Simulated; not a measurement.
## The 1T-IrO2 bilayer (AA) under a gate: cost of one run

Plane-wave DFT, PBEsol-D3(BJ), built-in PAW. The cell holds 6 atoms.

The input, input.yaml:

```yaml
crystal:
  lattice:
    - [2.48525068, 0.0, 0.0]
    - [-1.24262534, 2.15229022, 0.0]
    - [0.0, 0.0, 34.48065894]
  atoms:
    - { symbol: O, position: [0.6666666667, 0.3333333333, 0.4315462772] }
    - { symbol: Ir, position: [0.0, 0.0, 0.4521922627] }
    - { symbol: O, position: [0.3333333333, 0.6666666667, 0.4726596281] }
    - { symbol: O, position: [0.6666666667, 0.3333333333, 0.5273403719] }
    - { symbol: Ir, position: [0.0, 0.0, 0.5478077373] }
    - { symbol: O, position: [0.3333333333, 0.6666666667, 0.5684537228] }
  periodic: [true, true, false]
  symmetry: { detect: true }
total_charge: -0.025073
kpoints:
  mp_grid: { grid: [42, 42, 1] }
hamiltonian:
  xc: pbesol
  dispersion: d3bj
scf:
  occupations: { method: fermi_dirac, width: 0.05 }
  convergence: { dr2_threshold: 1.0e-10 }
  max_iter: 75
output:
  forces: true
  eigenvalues: true
  write_potential: true
  write_density: true
  volumetric_format: npy
external_charges:
  - { charge: 0, barrier: 10, axis: 3, height: 27.001, sigma: 0.25 }
  - { charge: 0.025073, axis: 3, height: 28.501, sigma: 0.33 }
```

Started as:

```
$ dft run input.yaml --threads 4 --pin off --max-ram 12288MiB --backend cpu --events-out ev --progress --plain --runs-dir out
```

The cutoff in use is 420 eV. For reference, a run of the same kind (6 atoms, 462 k-points, 36 bands and 7,009 plane waves; 13 SCF cycles) took 4.3 min and 3.7 GiB on the same hardware.

**Question.** How long does this run take on 4 threads of Arm Neoverse V1, shared host, and how much memory does it need?

A cutoff of 420 eV is a sphere of radius 10.5 Å⁻¹, so a cell of 184 Å³ holds about V·G³/6π² = 3,604 plane waves. At two electrons a band, the 58 electrons need 30 bands, and 6 more are carried. Symmetry cuts the 42×42×1 mesh from 1764 to 169 points. The run has 169 k-points, 36 bands and 3,469 plane waves. Taking the work of a cycle as k-points × spins × bands × plane waves, that is 0.18 times the reference, or 47 s at the reference's 13 cycles. The run needed 20 SCF cycles, which makes it about 72 s. One copy of the wavefunctions takes 0.31 GiB at 16 bytes a coefficient, against 1.7 GiB in the reference; grids, projectors and work arrays come on top. Measured: about 76 s, with a peak of 1 GiB. The estimate holds within 25 %.

[Logs are printed without paths, hosts, clocks, repeated set-up lines and the standing remarks that a program may print on its own settings, such as how far it seeks lower states.]

[Hosts, paths, dates, database ids (printed as entryN), source tags and the programs' standing remarks are cut or masked in the printed files.]

[Maps of the electrostatic potential energy from the program leave out the sawtooth potential of an applied field or a dipole correction, so their vacuum need not be flat; planar profiles and work functions include it.]
